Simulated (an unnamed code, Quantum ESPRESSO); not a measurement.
# Mode couplings of ReW in the B2 ordering in a second program, part 2 of 5

Each step names its level of theory.

So far. Step 2 (Relaxation): The largest force is now zero by symmetry and the largest stress component 0.031 GPa. Step 3 (Second program, ground state): With these potentials, mesh and smearing the cell is at -1.4 GPa. The relaxed cell has a = 3.147 Å (conventional setting).

The structure was built from a prototype and need not be the compound's stable phase.

## (4) Second program, linear response: Fermi–Dirac smearing of 0.1 eV

Level of this step: DFT PBE, scalar-relativistic, plane waves, GBRV ultrasoft pseudopotentials (Quantum ESPRESSO).

ph.x gives each mode's frequency and linewidth; λ of a mode follows from Gaussian double-delta sums over the k mesh, here at four widths.

The input, ph.in:

```
phonons and couplings
 &inputph
    prefix='x',
    outdir='./tmp',
    tr2_ph=1.0d-15,
    fildyn='x.dyn',
    fildvscf='dvscf',
    ldisp=.true.,
    nq1=2,
    nq2=2,
    nq3=2,
    electron_phonon='simple',
    el_ph_ngauss=0,
    el_ph_sigma=0.00734986,
    el_ph_nsigma=4,
    alpha_mix(1)=0.5,
    amass(1)=186.207,
    amass(2)=183.84,
 /
```

The run is started by

```bash
> OMP_NUM_THREADS=1 mpirun -n 4 ph.x -nk 4 -in ph.in > ph.x.log
```

The log of the run:

```text
[banner, memory and clock lines left out]
Program PHONON v.7.5

     ./tmp/x.save/

     IMPORTANT: XC functional enforced from input :
     Exchange-correlation= PBE
                           (   1   4   3   4   0   0   0)
     Any further DFT definition will be discarded
     Please, verify this is what you really want

     G-vector sticks info

     negative rho (up, down):  2.019E-01 0.000E+00
     Reading collected, re-writing distributed wavefunctions in ./tmp/

     Dynamical matrices for ( 2, 2, 2)  uniform grid of q-points
     (   4 q-points):
       N         xq(1)         xq(2)         xq(3)
       1   0.000000000   0.000000000   0.000000000
       2   0.000000000   0.000000000  -0.500000000
       3   0.000000000  -0.500000000  -0.500000000
       4  -0.500000000  -0.500000000  -0.500000000

     Number and degeneracy of irreps per q-point
       N         xq(1)         xq(2)         xq(3)   N irreps
       1   0.000000000   0.000000000   0.000000000       2
        3   3
       2   0.000000000   0.000000000  -0.500000000       4
        1   2   1   2
       3   0.000000000  -0.500000000  -0.500000000       4
        1   1   2   2
       4  -0.500000000  -0.500000000  -0.500000000       2
        3   3

     Saving dvscf to file. Distribute only q points, not irreducible representations.

     Calculation of q =    0.0000000   0.0000000   0.0000000

     phonons and couplings

     bravais-lattice index     =            1
     lattice parameter (alat)  =       5.9467  a.u.
     unit-cell volume          =     210.2933 (a.u.)^3
     number of atoms/cell      =            2
     number of atomic types    =            2
     kinetic-energy cut-off    =      45.0000  Ry
     charge density cut-off    =     360.0000  Ry
     convergence threshold     =      1.0E-15
     beta                      =       0.5000
     number of iterations used =            4
     Exchange-correlation= PBE
                           (   1   4   3   4   0   0   0)

     celldm(1)=    5.94669  celldm(2)=    0.00000  celldm(3)=    0.00000
     celldm(4)=    0.00000  celldm(5)=    0.00000  celldm(6)=    0.00000

     crystal axes: (cart. coord. in units of alat)
               a(1) = (  1.0000  0.0000  0.0000 )
               a(2) = (  0.0000  1.0000  0.0000 )
               a(3) = (  0.0000  0.0000  1.0000 )

     reciprocal axes: (cart. coord. in units 2 pi/alat)
               b(1) = (  1.0000  0.0000  0.0000 )
               b(2) = (  0.0000  1.0000  0.0000 )
               b(3) = (  0.0000  0.0000  1.0000 )

     Atoms inside the unit cell:

     Cartesian axes

     site n.  atom      mass           positions (alat units)
        1  Re    186.2070   tau(    1) = (    0.00000    0.00000    0.00000  )
        2  W     183.8400   tau(    2) = (    0.50000    0.50000    0.50000  )

     Computing dynamical matrix for
                    q = (   0.0000000   0.0000000   0.0000000 )

     49 Sym.Ops. (with q -> -q+G )

     G cutoff =  322.4727  (  24207 G-vectors)     FFT grid: ( 36, 36, 36)
     G cutoff =  161.2364  (   8601 G-vectors)  smooth grid: ( 25, 25, 25)

     number of k points=    20  Fermi-Dirac smearing, width (Ry)=  0.0073

     PseudoPot. # 1 for Re read from file:
     ./pseudo/Re.upf
     Pseudo is Ultrasoft + core correction, Zval = 15.0
     Using radial grid of  981 points,  8 beta functions with:
                l(1) =   0
                l(2) =   0
                l(3) =   1
                l(4) =   1
                l(5) =   2
                l(6) =   2
                l(7) =   3
                l(8) =   3
     Q(r) pseudized with  8 coefficients,  rinner =    1.150   1.150   1.150
                                                       1.150   1.150   1.150
                                                       1.150

     PseudoPot. # 2 for W  read from file:
     ./pseudo/W.upf
     Pseudo is Ultrasoft + core correction, Zval = 14.0
     Using radial grid of  923 points,  8 beta functions with:
                l(1) =   0
                l(2) =   0
                l(3) =   0
                l(4) =   1
                l(5) =   1
                l(6) =   2
                l(7) =   2
                l(8) =   3
     Q(r) pseudized with  6 coefficients,  rinner =    1.350   1.350   1.350
                                                       1.350   1.350   1.350
                                                       1.350

     Mode symmetry, O_h (m-3m)  point group:

     Atomic displacements:
     There are    2 irreducible representations

     Representation     1      3 modes -  To be done

     Representation     2      3 modes -  To be done

     Alpha used in Ewald sum =   2.8000

     negative rho (up, down):  2.019E-01 0.000E+00

     Representation #   1 modes #   1   2   3

     Self-consistent Calculation

     Pert. #  1: Fermi energy shift (Ry) =     0.0000E+00     0.0000E+00
     Pert. #  2: Fermi energy shift (Ry) =     0.0000E+00     0.0000E+00
     Pert. #  3: Fermi energy shift (Ry) =     0.0000E+00     0.0000E+00

      thresh= 1.000E-02 alpha_mix =  0.500 |ddv_scf|^2 =  4.140E-06

     Pert. #  1: Fermi energy shift (Ry) =     0.0000E+00     0.0000E+00
     Pert. #  2: Fermi energy shift (Ry) =     0.0000E+00     0.0000E+00
     Pert. #  3: Fermi energy shift (Ry) =     0.0000E+00     0.0000E+00

      thresh= 2.035E-04 alpha_mix =  0.500 |ddv_scf|^2 =  9.868E-08

     Pert. #  1: Fermi energy shift (Ry) =     0.0000E+00     0.0000E+00
     Pert. #  2: Fermi energy shift (Ry) =     0.0000E+00     0.0000E+00
     Pert. #  3: Fermi energy shift (Ry) =     0.0000E+00     0.0000E+00

      thresh= 3.141E-05 alpha_mix =  0.500 |ddv_scf|^2 =  5.663E-09

     Pert. #  1: Fermi energy shift (Ry) =     0.0000E+00     0.0000E+00
     Pert. #  2: Fermi energy shift (Ry) =     0.0000E+00     0.0000E+00
     Pert. #  3: Fermi energy shift (Ry) =     0.0000E+00     0.0000E+00

      thresh= 7.525E-06 alpha_mix =  0.500 |ddv_scf|^2 =  2.002E-10

     Pert. #  1: Fermi energy shift (Ry) =     0.0000E+00     0.0000E+00
     Pert. #  2: Fermi energy shift (Ry) =     0.0000E+00     0.0000E+00
     Pert. #  3: Fermi energy shift (Ry) =     0.0000E+00     0.0000E+00

      thresh= 1.415E-06 alpha_mix =  0.500 |ddv_scf|^2 =  1.621E-12

     Pert. #  1: Fermi energy shift (Ry) =     0.0000E+00     0.0000E+00
[...]
thresh= 1.273E-07 alpha_mix =  0.500 |ddv_scf|^2 =  2.867E-14

[...]
thresh= 1.693E-08 alpha_mix =  0.500 |ddv_scf|^2 =  2.438E-15

[...]
thresh= 4.937E-09 alpha_mix =  0.500 |ddv_scf|^2 =  3.680E-17

     End of self-consistent calculation

     Convergence has been achieved

[...]
k = 0.1667 0.1667 0.3333 (  1076 PWs)   bands (ev):

[...]
k = 0.1667 0.1667-0.5000 (  1090 PWs)   bands (ev):

[...]
k = 0.1667 0.3333 0.3333 (  1076 PWs)   bands (ev):

[...]
k =-0.3333-0.1667-0.1667 (  1076 PWs)   bands (ev):

[...]
k = 0.1667 0.3333-0.5000 (  1058 PWs)   bands (ev):

[...]
k =-0.3333-0.1667-1.0000 (  1076 PWs)   bands (ev):

[...]
k = 0.1667-0.5000-0.5000 (  1048 PWs)   bands (ev):

[...]
k =-0.3333-1.0000-1.0000 (  1081 PWs)   bands (ev):

[...]
k = 0.3333 0.3333 0.3333 (  1057 PWs)   bands (ev):

[...]
k =-0.1667-0.1667-0.1667 (  1081 PWs)   bands (ev):

[...]
k = 0.3333 0.3333-0.5000 (  1064 PWs)   bands (ev):

[...]
k =-0.1667-0.1667-1.0000 (  1065 PWs)   bands (ev):

[...]
k = 0.3333-0.5000-0.5000 (  1064 PWs)   bands (ev):

[...]
k =-0.1667-1.0000-1.0000 (  1065 PWs)   bands (ev):

[...]
13.9936  17.4386  17.5869  21.4149  21.4149  21.7515  24.0294  25.2355
    25.8958  25.8958  27.1460  29.4261  33.9034  33.9034  38.8513  39.0280

          k =-0.5000-0.5000-0.5000 (  1064 PWs)   bands (ev):

   -56.9981 -50.9414 -18.9272 -18.9272 -18.9272 -15.2870 -15.2870 -15.2870
    19.7434  19.7434  19.7434  20.0243  20.0243  20.0243  25.1894  25.1894
    26.5576  26.5576  29.0691  30.1194  34.7805  35.4140  35.4140  35.4140

          k =-1.0000-1.0000-1.0000 (  1045 PWs)   bands (ev):

   -57.0181 -50.9680 -18.8230 -18.8230 -18.8230 -15.0329 -15.0329 -15.0329
    13.3387  17.0940  17.0940  21.4566  21.4566  21.4566  24.9202  24.9202
    27.7424  27.7424  27.7424  31.3245  31.3245  31.3245  39.0899  45.8663

     the Fermi energy is    23.6063 ev

     Writing config to output data dir ./tmp/_ph0/x.q_4/x.save/ :
     XML data file

     phonons and couplings

     bravais-lattice index     =            1
     lattice parameter (alat)  =       5.9467  a.u.
     unit-cell volume          =     210.2933 (a.u.)^3
     number of atoms/cell      =            2
     number of atomic types    =            2
     kinetic-energy cut-off    =      45.0000  Ry
     charge density cut-off    =     360.0000  Ry
     convergence threshold     =      1.0E-15
     beta                      =       0.5000
     number of iterations used =            4
     Exchange-correlation= PBE
                           (   1   4   3   4   0   0   0)

     celldm(1)=    5.94669  celldm(2)=    0.00000  celldm(3)=    0.00000
     celldm(4)=    0.00000  celldm(5)=    0.00000  celldm(6)=    0.00000

     crystal axes: (cart. coord. in units of alat)
               a(1) = (  1.0000  0.0000  0.0000 )
               a(2) = (  0.0000  1.0000  0.0000 )
               a(3) = (  0.0000  0.0000  1.0000 )

     reciprocal axes: (cart. coord. in units 2 pi/alat)
               b(1) = (  1.0000  0.0000  0.0000 )
               b(2) = (  0.0000  1.0000  0.0000 )
               b(3) = (  0.0000  0.0000  1.0000 )

     Atoms inside the unit cell:

     Cartesian axes

     site n.  atom      mass           positions (alat units)
        1  Re    186.2070   tau(    1) = (    0.00000    0.00000    0.00000  )
        2  W     183.8400   tau(    2) = (    0.50000    0.50000    0.50000  )

     Computing dynamical matrix for
                    q = (  -0.5000000  -0.5000000  -0.5000000 )

     49 Sym.Ops. (with q -> -q+G )

     G cutoff =  322.4727  (  24207 G-vectors)     FFT grid: ( 36, 36, 36)
     G cutoff =  161.2364  (   8601 G-vectors)  smooth grid: ( 25, 25, 25)

     number of k points=    40  Fermi-Dirac smearing, width (Ry)=  0.0073

     PseudoPot. # 1 for Re read from file:
     ./pseudo/Re.upf
     Pseudo is Ultrasoft + core correction, Zval = 15.0
     Using radial grid of  981 points,  8 beta functions with:
[...]
Q(r) pseudized with  8 coefficients,  rinner =    1.150   1.150   1.150
                                                       1.150   1.150   1.150
                                                       1.150

     PseudoPot. # 2 for W  read from file:
     ./pseudo/W.upf
     Pseudo is Ultrasoft + core correction, Zval = 14.0
     Using radial grid of  923 points,  8 beta functions with:
                l(1) =   0
                l(2) =   0
                l(3) =   0
                l(4) =   1
                l(5) =   1
                l(6) =   2
                l(7) =   2
                l(8) =   3
     Q(r) pseudized with  6 coefficients,  rinner =    1.350   1.350   1.350
                                                       1.350   1.350   1.350
                                                       1.350

     Mode symmetry, O_h (m-3m)  point group:

     Atomic displacements:
     There are    2 irreducible representations

     Representation     1      3 modes -  To be done

     Representation     2      3 modes -  To be done

     Alpha used in Ewald sum =   2.8000

     negative rho (up, down):  2.019E-01 0.000E+00

     Representation #   1 modes #   1   2   3

     Self-consistent Calculation

[...]
End of self-consistent calculation

     Convergence has been achieved

     Representation #   2 modes #   4   5   6

     Self-consistent Calculation

      thresh= 1.000E-02 alpha_mix =  0.500 |ddv_scf|^2 =  1.382E-05

      thresh= 3.718E-04 alpha_mix =  0.500 |ddv_scf|^2 =  8.397E-07

      thresh= 9.164E-05 alpha_mix =  0.500 |ddv_scf|^2 =  8.668E-09

      thresh= 9.310E-06 alpha_mix =  0.500 |ddv_scf|^2 =  7.414E-11

      thresh= 8.610E-07 alpha_mix =  0.500 |ddv_scf|^2 =  1.252E-12

      thresh= 1.119E-07 alpha_mix =  0.500 |ddv_scf|^2 =  9.964E-14

      thresh= 3.157E-08 alpha_mix =  0.500 |ddv_scf|^2 =  2.058E-15

      thresh= 4.537E-09 alpha_mix =  0.500 |ddv_scf|^2 =  3.565E-17

     End of self-consistent calculation

     Convergence has been achieved

     Number of q in the star =    1
     List of q in the star:
          1  -0.500000000  -0.500000000  -0.500000000

     Diagonalizing the dynamical matrix

     q = (   -0.500000000  -0.500000000  -0.500000000 )

 **************************************************************************
     freq (    1) =       4.513704 [THz] =     150.560957 [cm-1]
     freq (    2) =       4.513704 [THz] =     150.560957 [cm-1]
     freq (    3) =       4.513704 [THz] =     150.560957 [cm-1]
     freq (    4) =       4.808353 [THz] =     160.389393 [cm-1]
     freq (    5) =       4.808353 [THz] =     160.389393 [cm-1]
     freq (    6) =       4.808353 [THz] =     160.389393 [cm-1]
 **************************************************************************

     Mode symmetry, O_h (m-3m)  point group:

     freq (   1-   3) =        150.6  [cm-1]   --> T_1u G_15  G_4-
     freq (   4-   6) =        160.4  [cm-1]   --> T_2g G_25' G_5+

     Gaussian Broadening:   0.007 Ry, ngauss=   0
     DOS =  7.690694 states/spin/Ry/Unit Cell at Ef= 23.596207 eV
     double delta at Ef = 63.707247
[...]
Gaussian Broadening:   0.015 Ry, ngauss=   0
     DOS =  9.560246 states/spin/Ry/Unit Cell at Ef= 23.606635 eV
     double delta at Ef = 93.208524
[...]
Gaussian Broadening:   0.022 Ry, ngauss=   0
     DOS =  9.507335 states/spin/Ry/Unit Cell at Ef= 23.608755 eV
     double delta at Ef = 86.916014
[...]
lambda(    5)=  0.0226   gamma=    4.74 GHz
     lambda(    6)=  0.0226   gamma=    4.74 GHz

     Gaussian Broadening:   0.029 Ry, ngauss=   0
     DOS =  9.733523 states/spin/Ry/Unit Cell at Ef= 23.601866 eV
     double delta at Ef =104.420478
     lambda(    1)=  0.1338   gamma=   25.33 GHz
     lambda(    2)=  0.1338   gamma=   25.33 GHz
     lambda(    3)=  0.1338   gamma=   25.33 GHz
     lambda(    4)=  0.0482   gamma=   10.35 GHz
     lambda(    5)=  0.0482   gamma=   10.35 GHz
     lambda(    6)=  0.0482   gamma=   10.35 GHz
```

Numbers from this step:

```yaml
highest_frequency_solved_or_plainly_interpolated: 199.2 cm⁻¹
omega_log_against_width: 13.62, 13.89, 13.91, 14.18 meV, at widths 0.1 to 0.4 eV
```

As ph.x prints them, no sum rule imposed; at the zone centre the sum is no linewidth. Double-delta sums:

```csv
q1,q2,q3,star,mode,omega (meV),"lambda_q, sigma 0.1 eV","lambda_q, sigma 0.2 eV","lambda_q, sigma 0.3 eV","lambda_q, sigma 0.4 eV",half width at sigma 0.2 (meV)
0,0,0,1,1,0.1597,0,0,0,0,0
0,0,0,1,2,0.1597,0,0,0,0,0
0,0,0,1,3,0.1597,0,0,0,0,0
0,0,0,1,4,16.34,0.2475,0.1877,0.1402,0.1806,0.1106
0,0,0,1,5,16.34,0.2475,0.1877,0.1402,0.1806,0.1106
0,0,0,1,6,16.34,0.2475,0.1877,0.1402,0.1806,0.1106
0,0,-0.5,3,1,15.37,0.0022,0.0221,0.0925,0.1339,0.01154
0,0,-0.5,3,2,15.37,0.0022,0.0221,0.0925,0.1339,0.01154
0,0,-0.5,3,3,16.72,0,0.0103,0.0412,0.0524,0.006328
0,0,-0.5,3,4,16.72,0,0.0103,0.0412,0.0524,0.006328
0,0,-0.5,3,5,19.98,0,0.0029,0.0373,0.0877,0.002564
0,0,-0.5,3,6,22.11,0,9.00e-4,0.0179,0.0525,9.51e-4
0,-0.5,-0.5,3,1,10.88,0.1974,0.1816,0.1582,0.1562,0.04744
0,-0.5,-0.5,3,2,10.88,0.1974,0.1816,0.1582,0.1562,0.04744
0,-0.5,-0.5,3,3,11.3,0.0521,0.1628,0.3325,0.3998,0.04591
0,-0.5,-0.5,3,4,13.48,0.1162,0.2567,0.2165,0.2212,0.1029
0,-0.5,-0.5,3,5,24.69,0.0233,0.0374,0.0332,0.0354,0.05037
0,-0.5,-0.5,3,6,24.69,0.0233,0.0374,0.0332,0.0354,0.05037
-0.5,-0.5,-0.5,1,1,18.67,0.2255,0.2584,0.1764,0.1338,0.1988
-0.5,-0.5,-0.5,1,2,18.67,0.2255,0.2584,0.1764,0.1338,0.1988
-0.5,-0.5,-0.5,1,3,18.67,0.2255,0.2584,0.1764,0.1338,0.1988
-0.5,-0.5,-0.5,1,4,19.89,0,0.0019,0.0226,0.0482,0.001696
-0.5,-0.5,-0.5,1,5,19.89,0,0.0019,0.0226,0.0482,0.001696
-0.5,-0.5,-0.5,1,6,19.89,0,0.0019,0.0226,0.0482,0.001696
```

Mean over the q mesh without its centre; few wavevectors enter, so none of the widths can be taken as converged. Table of coupling constant λ, lambda by Gaussian width:

```csv
Gaussian width (eV),"coupling constant λ, lambda"
0.100,0.360
0.200,0.508
0.300,0.623
0.400,0.728
```

λ runs from 0.360 at 0.1 eV to 0.728 at 0.4 eV.

(Part 2 of 5 ends here.)

[Logs are printed without paths, hosts, clocks, repeated set-up lines and the standing remarks that a program may print on its own settings, such as how far it seeks lower states.]

[Hosts, paths, dates, database ids (printed as entryN), source tags and the programs' standing remarks are cut or masked in the printed files.]
